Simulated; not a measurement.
# Na on Au(111): change of the work function, part 4 of 5

How does Na on the hcp site change the work function of Au(111) as the layer fills?

Plane-wave DFT, RPBE, built-in PAW.

So far, work function, upper face (eV): step 2 (the clean slab) 5.04; step 3 (37 atoms, coverage 0.111 ML, cell 3x3) 2.82; step 4 (17 atoms, coverage 0.25 ML, cell 2x2) 1.62.

## 6. The slab at 0.25 ML, atoms frozen

This step: plane-wave DFT, RPBE, built-in PAW.

To see where the charge goes, the covered slab, the bare substrate and the adsorbate layer are each run at the same frozen positions and on the same grid.

The input, input.yaml:

```yaml
crystal:
  lattice:
    - [5.7699913344, 0.0, 0.0]
    - [2.8849956672, 4.9969590752, 0.0]
    - [0.0, 0.0, 28.1399060113]
  atoms:
    - { symbol: Au, position: [0.0, 0.0, 0.3198304926] }
    - { symbol: Au, position: [0.1666666667, 0.1666666667, 0.4035404061] }
    - { symbol: Au, position: [0.3333333333, 0.3333333333, 0.4931186092] }
    - { symbol: Au, position: [0.0, 0.0, 0.5965639031] }
    - { symbol: Au, position: [0.0, 0.5, 0.3198304926] }
    - { symbol: Au, position: [0.1666666667, 0.6666666667, 0.4035404061] }
    - { symbol: Au, position: [0.3323896896, 0.8338051552, 0.4936811272] }
    - { symbol: Au, position: [-0.0030921822, 0.5015460911, 0.5862827014] }
    - { symbol: Au, position: [0.5, 0.0, 0.3198304926] }
    - { symbol: Au, position: [0.6666666667, 0.1666666667, 0.4035404061] }
    - { symbol: Au, position: [0.8338051552, 0.3323896896, 0.4936811272] }
    - { symbol: Au, position: [0.5015460911, -0.0030921822, 0.5862827014] }
    - { symbol: Au, position: [0.5, 0.5, 0.3198304926] }
    - { symbol: Au, position: [0.6666666667, 0.6666666667, 0.4035404061] }
    - { symbol: Au, position: [0.8338051552, 0.8338051552, 0.4936811272] }
    - { symbol: Au, position: [0.5015460911, 0.5015460911, 0.5862827014] }
    - { symbol: Na, position: [0.3333333333, 0.3333333333, 0.6707443944] }
kpoints:
  mp_grid: { grid: [6, 6, 1] }
hamiltonian:
  xc: rpbe
scf:
  occupations: { method: fermi_dirac, width: 0.1 }
  convergence: { dr2_threshold: 1.0e-08 }
efield:
  axis: 3
  dipole_correction: true
  ramp_position: 0.97
  ramp_width: 0.06
output:
  write_potential: true
  write_density: true
  volumetric_format: npy
```

On the command line:

```console
dft run input.yaml --threads 4 --pin off --max-ram 12288MiB --backend cpu --events-out ev --progress --plain --runs-dir out
```

Numbers of over 12 decimals in the logs are rounded to 6 here.

The program printed:

```text
[...]
Crystal: 17 atoms, lattice volume = 811.341 Å³
Basis set: ecut = 420 eV, 15959 PW (Γ)
Bands: 188, of which v1, the nominal top of the filled ones, is band 157 counted from 1 (156 counted from 0)
Symmetry: 6 space group operations
[...]
k-points: 7 of 36 (time reversal used)
[...]
SCF iter   1: F=—  HF=-212103.623487 eV  |F-HF|=—  |Δ(HF+E_count)|=         —  Δρ=2.86e-3  dr2=1.18e0  ethr=1.77e-3  p=0.547 e·Å  D=1.22e-1 V/Å  ΔV_dip=-3.44 eV  dr2_dipole=3.07e-2  V_vac-E_F(+/−)=1.16/4.59 eV  ⟨swp⟩=6.6  Hψ=5121  notcnv=0  defer=59
[...]
SCF iter  11: F=-212103.564706 eV  HF=-212103.564706 eV  |F-HF|=2.15e-9  |Δ(HF+E_count)|=   3.11e-9  Δρ=3.05e-7  dr2=1.71e-9  ethr=3.19e-12  p=0.539 e·Å  D=1.20e-1 V/Å  ΔV_dip=-3.39 eV  dr2_dipole=1.10e-9  V_vac-E_F(+/−)=1.62/5.01 eV  ⟨swp⟩=14.4  Hψ=5211  notcnv=0
SCF 1 converged in 11 iterations: F = -212103.564706 eV  dr2 = 1.71e-9
[...]
WARN: The output density's exchange-correlation potential varies sharply where the density is thin. Do not read a vacuum level from v_tot or v_xc, or from such a field of the output density. On a cell that repeats whose density bears no net charge and no dipole along the vacuum's axis use v_es (v_loc + v_h of the components); under efield.dipole_correction with no amplitude use v_es + v_field, which holds any externa [...]
SCF converged after 11 iterations
Free energy (F): -212103.564706 eV
[...]
Internal energy: -212103.286622 eV  (E = F + TS)
E sigma→0 (E₀):  -212103.425664 eV
Entropy (-TS):   -0.278084 eV (-16.358 meV/atom)
Fermi energy:    4.953130 eV
Dipole field:    D = 0.120338 V/Å  (p = 0.539568 e·Å, saw-weighted, corrected)
Work function:   Φ+ = 1.6197 eV   Φ− = 5.0061 eV
[...]
--- Band table (eV; the first three rows and the last of 7) ---
  k-point 0: bands = [... 153 lower, 5.0208, 5.0612, 5.0612, 5.5731, 5.8968, 5.9541, 5.9541, 6.2913, ... 27 higher]
  k-point 1: bands = [... 153 lower, 4.1005, 4.9818, 5.0335, 5.0634, 5.2313, 5.5345, 5.5699, 5.8284, ... 27 higher]
  k-point 2: bands = [... 153 lower, 3.8974, 4.3005, 5.0119, 5.0193, 5.4871, 5.5232, 5.7380, 5.9416, ... 27 higher]
  k-point 6: bands = [... 153 lower, 2.9075, 3.6757, 3.7007, 3.7412, 5.4614, 5.4969, 5.5299, 6.5748, ... 27 higher]
```

Wall time 46 s (4 threads of Arm Neoverse V1, shared host); peak memory 3.2 GiB.

This step gave:

- energy at zero smearing: -212103.4257 eV
- work function, upper face: 1.620 eV
- dipole along the normal: 0.5396 e·Å
- step between the vacuum levels: -3.386 eV

The work function of the upper face is 1.62 eV.

## 7. The substrate of the 0.25 ML cell alone

System of this step: Na/Au(111), substrate alone, atoms held. The cell holds 16 atoms: 16 Au. Its edges and angles: a = 5.770 Å, b = 5.770 Å, c = 28.140 Å, α = 90.0°, β = 90.0°, γ = 60.0°. Vacuum lies along c.

The second part, atoms unmoved.

input.yaml, as its differences from that of step 6:

```diff
@@ -22,3 +22,2 @@
     - { symbol: Au, position: [0.5015460911, 0.5015460911, 0.5862827014] }
-    - { symbol: Na, position: [0.3333333333, 0.3333333333, 0.6707443944] }
 kpoints:
```

The program printed:

```text
[...]
Crystal: 16 atoms, lattice volume = 811.341 Å³
Basis set: ecut = 420 eV, 15959 PW (Γ)
Bands: 183, of which v1, the nominal top of the filled ones, is band 152 counted from 1 (151 counted from 0)
Symmetry: 6 space group operations
[...]
k-points: 7 of 36 (time reversal used)
[...]
SCF iter   1: F=—  HF=-210613.736054 eV  |F-HF|=—  |Δ(HF+E_count)|=         —  Δρ=3.58e-3  dr2=1.72e0  ethr=1.77e-3  p=-0.000 e·Å  D=-6.43e-5 V/Å  ΔV_dip=0.00 eV  dr2_dipole=2.45e-1  V_vac-E_F(+/−)=4.62/4.62 eV  ⟨swp⟩=7.0  Hψ=5170  notcnv=0  defer=75
[...]
SCF iter  10: F=-210613.659465 eV  HF=-210613.659465 eV  |F-HF|=6.98e-10  |Δ(HF+E_count)|=   3.54e-8  Δρ=4.87e-7  dr2=2.57e-9  ethr=3.29e-12  p=-0.027 e·Å  D=-6.04e-3 V/Å  ΔV_dip=0.17 eV  dr2_dipole=4.81e-10  V_vac-E_F(+/−)=5.10/4.93 eV  ⟨swp⟩=16.0  Hψ=5253  notcnv=0
SCF 1 converged in 10 iterations: F = -210613.659465 eV  dr2 = 2.57e-9
[...]
SCF converged after 10 iterations
Free energy (F): -210613.659465 eV
[...]
Internal energy: -210613.389433 eV  (E = F + TS)
E sigma→0 (E₀):  -210613.524449 eV
Entropy (-TS):   -0.270032 eV (-16.877 meV/atom)
Fermi energy:    3.602910 eV
Dipole field:    D = -0.006028 V/Å  (p = -0.027027 e·Å, saw-weighted, corrected)
Work function:   Φ+ = 5.1026 eV   Φ− = 4.9330 eV
[...]
--- Band table (eV; the first three rows and the last of 7) ---
  k-point 0: bands = [... 148 lower, 3.5815, 3.7172, 3.7188, 3.7188, 4.6257, 4.6296, 4.6296, 4.9735, ... 27 higher]
  k-point 1: bands = [... 148 lower, 2.6072, 2.8141, 3.6593, 3.6687, 4.0586, 4.1373, 4.2837, 4.2977, ... 27 higher]
  k-point 2: bands = [... 148 lower, 1.7958, 2.7200, 3.2131, 3.6402, 3.6467, 4.2247, 4.2667, 4.7002, ... 27 higher]
  k-point 6: bands = [... 148 lower, 1.6561, 1.6802, 2.4547, 2.5086, 2.5406, 4.2905, 4.3019, 4.3236, ... 27 higher]
```

It took 42 s on 4 threads; peak memory 3.1 GiB.

This step gave:

* energy at zero smearing: -210613.5244 eV
* work function, upper face: 5.103 eV
* work function, lower face: 4.933 eV
* dipole along the normal: -0.02703 e·Å
* step between the vacuum levels: 0.1696 eV

The work function of the upper face is 5.10 eV.

## 8. The adsorbate layer of the 0.25 ML cell alone

System of this step: Na/Au(111), adsorbate layer alone, atoms held. The cell holds 1 atom: 1 Na. Its edges and angles: a = 5.770 Å, b = 5.770 Å, c = 28.140 Å, α = 90.0°, β = 90.0°, γ = 60.0°. Vacuum lies along c.

The third part; a free layer of atoms may carry a moment, so spin is on.

input.yaml, the sections that differ from step 7:

```yaml
crystal:
  lattice:
    - [5.7699913344, 0.0, 0.0]
    - [2.8849956672, 4.9969590752, 0.0]
    - [0.0, 0.0, 28.1399060113]
  atoms:
    - { symbol: Na, position: [0.3333333333, 0.3333333333, 0.6707443944], spin: 1.0 }
magnetization:
  spin_polarized: true
# kpoints, hamiltonian, scf, efield, output: as in step 7
```

The program printed:

```text
[...]
Crystal: 1 atoms, lattice volume = 811.341 Å³
Basis set: ecut = 420 eV, 15959 PW (Γ)
Bands: 9, of which v1, the nominal top of the filled ones, is band 5 counted from 1 (4 counted from 0)
Symmetry: 12 space group operations
k-points: 7 of 36
[...]
Starting moments: Σ|m| = 1 μB on 1 of 1 site
[...]
SCF iter   1: F=—  HF=-1487.921212 eV  |F-HF|=—  |Δ(HF+E_count)|=         —  Δρ=1.52e-2 (↑1.52e-2 ↓1.49e-2)  dr2=1.90e-2  dr2_m=1.68e0  M=0.087 μB ∫|m|=0.114 μB  β_m=0.30  ethr=2.16e-4  p=0.000 e·Å  D=2.50e-7 V/Å  ΔV_dip=-0.00 eV  dr2_dipole=5.79e-11  V_vac-E_F(+/−)=2.71/2.71 eV  ⟨swp⟩=1.0  Hψ=1296  notcnv=0
[...]
spin=Collinear: Resta preconditioning applied to the charge; magnetization (m = ρ↑ − ρ↓) channel mixes plain (no charge-response kernel on spin).
SCF iter   2: F=—  HF=-1488.120820 eV  |F-HF|=—  |Δ(HF+E_count)|=   2.00e-1  Δρ=1.08e-2 (↑1.08e-2 ↓1.07e-2)  dr2=1.16e-2  dr2_m=8.55e-1  M=0.066 μB ∫|m|=0.086 μB  β_m=0.30  ethr=2.12e-4  p=0.000 e·Å  D=1.56e-6 V/Å  ΔV_dip=-0.00 eV  dr2_dipole=6.00e-12  V_vac-E_F(+/−)=2.75/2.75 eV  ⟨swp⟩=2.5  Hψ=202  notcnv=0  κ⁻¹=1.0e0(r=1)
[...]
SCF iter   7: F=—  HF=-1488.321100 eV  |F-HF|=—  |Δ(HF+E_count)|=   6.40e-3  Δρ=1.98e-3 (↑1.98e-3 ↓1.98e-3)  dr2=2.90e-7  dr2_m=2.91e-2  M=0.017 μB ∫|m|=0.021 μB  β_m=0.34  ethr=3.46e-9  p=-0.000 e·Å  D=-2.97e-7 V/Å  ΔV_dip=0.00 eV  dr2_dipole=9.71e-11  V_vac-E_F(+/−)=2.80/2.80 eV  ⟨swp⟩=3.0  Hψ=262  notcnv=0
[...]
spin-set hold released at iteration 7 (site moments contracting): the magnetisation degrees of freedom join the quasi-Newton model from the next iteration; the mixer history was flushed
SCF iter   8: F=—  HF=-1488.324498 eV  |F-HF|=—  |Δ(HF+E_count)|=   3.40e-3  Δρ=1.34e-3 (↑1.34e-3 ↓1.34e-3)  dr2=1.98e-7  dr2_m=1.33e-2  M=0.013 μB ∫|m|=0.016 μB  β_m=0.59  ethr=3.22e-9  p=0.000 e·Å  D=1.31e-6 V/Å  ΔV_dip=-0.00 eV  dr2_dipole=1.04e-11  V_vac-E_F(+/−)=2.80/2.80 eV  ⟨swp⟩=3.0  Hψ=273  notcnv=0  κ⁻¹=1.0e0(r=1)
density mixer auto → broyden: gapped, with many states about μ (density of states about μ 0.94 of a free-electron gas's, 28 screened modes)
SCF iter   9: F=—  HF=-1488.327670 eV  |F-HF|=—  |Δ(HF+E_count)|=   3.17e-3  Δρ=1.98e-5 (↑1.98e-5 ↓1.95e-5)  dr2=3.41e-8  dr2_m=2.87e-6  M=0.004 μB ∫|m|=0.004 μB  β_m=0.55  ethr=2.20e-9  p=0.000 e·Å  D=2.93e-6 V/Å  ΔV_dip=-0.00 eV  dr2_dipole=2.04e-11  V_vac-E_F(+/−)=2.80/2.80 eV  ⟨swp⟩=3.4  Hψ=296  notcnv=0  κ⁻¹=3.0e-5(r=2)
[...]
SCF iter  15: F=-1488.327819 eV  HF=-1488.327819 eV  |F-HF|=4.03e-9  |Δ(HF+E_count)|=   1.93e-9  Δρ=1.56e-8 (↑1.56e-8 ↓1.38e-8)  dr2=4.48e-13  dr2_m=1.59e-12  M=-0.000 μB ∫|m|=0.000 μB  ethr=1.00e-12  p=0.000 e·Å  D=1.69e-6 V/Å  ΔV_dip=-0.00 eV  dr2_dipole=5.99e-15  V_vac-E_F(+/−)=2.80/2.80 eV  ⟨swp⟩=2.2  Hψ=282  notcnv=0
SCF 1 converged in 15 iterations: F = -1488.327819 eV  dr2 = 4.48e-13
[...]
WARN: the starting moments were not kept: the SCF closed with an absolute magnetisation of 4.4e-6 μB, where they sum to 1 μB in size (1 site). That is at most 0.1 of that sum. Measured as dr2_m measures the in/out step, that magnetisation stands 1.0e-11 eV from none, at or under the dr2_threshold of 1.0e-8 eV: it is no larger than a step whose dr2_m would equal this threshold. The system may hold no moment; this SCF  [...]
[...]
this state was not tested for a lower state beside it, because the mixer in use, unlike msr1, does not test its closes by its own steps (another_mixer; see scf.mixing.algorithm and scf.lower_state_search)
SCF converged after 15 iterations
Magnetization: -0.0000 μB (4.5000 up, 4.5000 down)
Absolute magnetization: 0.0000 μB (∫|ρ↑−ρ↓|, with the PAW one-centre terms)
[...]
Per-site moments (μB) at R_I (Å): [(-1.833390720660471e-6, 2.380121)]
Free energy (F): -1488.327819 eV
[...]
Internal energy: -1488.289450 eV  (E = F + TS)
E sigma→0 (E₀):  -1488.308635 eV
Entropy (-TS):   -0.038369 eV (-38.369 meV/atom)
Fermi energy:    -2.530093 eV
Dipole field:    D = 0.000002 V/Å  (p = 0.000007 e·Å, saw-weighted, corrected)
Work function:   Φ+ = 2.8019 eV   Φ− = 2.8020 eV
[...]
--- Band table (eV; the first three rows and the last of 14) ---
[...]
```

It took 5.9 s on 4 threads; peak memory 0.86 GiB.

This step gave:

- energy at zero smearing: -1488.3086 eV
- work function, upper face: 2.802 eV
- dipole along the normal: 7.33e-6 e·Å

At this spacing and smearing the free layer keeps no moment.

## 9. Density difference at 0.25 ML

This step: plane-wave DFT, RPBE, built-in PAW; density difference on adsorption.

The densities of the parts are taken from that of the whole and averaged over planes; the first moment of what is left gives the step in the potential.

This step gave:

| Quantity | Value |
| --- | --- |
| largest charge moved | 0.009447 e/Å² |
| potential step from the moved charge | -3.554 eV |

Planar mean, whole system less its parts. Table of electron density difference by z:

```tsv
z (Å)	electron density difference (e/Å³)
5	-3.4e-7
6	-2.9e-6
7	-4.2e-6
8	1.0e-4
9	-1.3e-5
10	9.8e-5
11	-1.2e-6
12	2.7e-4
13	5.0e-5
14	-1.9e-4
15	0.00121
16	-0.00197
17	-2.0e-4
18	0.00940
19	-0.00320
20	-0.00474
21	-0.00176
22	-3.4e-4
23	-4.3e-5
24	1.5e-6
25	3.0e-6
26	1.2e-6
```

Planar mean, whole system less its parts. Electrons moved below z against z:

z (Å), electrons moved below z (e/Å²) and a bar from the least value:
```
        5    0.00000 #####
        6    0.00000 #####
        7   -0.00001 #####
        8    0.00004 #####
        9    0.00002 #####
       10    0.00018 #####
       11    0.00012 #####
       12   -0.00017 ####
       13    0.00016 #####
       14   -0.00012 #####
       15    0.00113 ########
       16   -0.00104 ##
       17   -0.00168 
       18    0.00758 ###########################
       19    0.00848 ##############################
       20    0.00398 #################
       21    0.00092 ########
       22    0.00013 #####
       23    0.00000 #####
       24   -0.00001 #####
       25    0.00000 #####
       26    0.00000 #####
```

[end of part 4 of 5]

[Logs are printed without paths, hosts, clocks, repeated set-up lines and the standing remarks that a program may print on its own settings, such as how far it seeks lower states.]

[Hosts, paths, dates, database ids (printed as entryN), source tags and the programs' standing remarks are cut or masked in the printed files.]

[Maps of the electrostatic potential energy from the program leave out the sawtooth potential of an applied field or a dipole correction, so their vacuum need not be flat; planar profiles and work functions include it.]
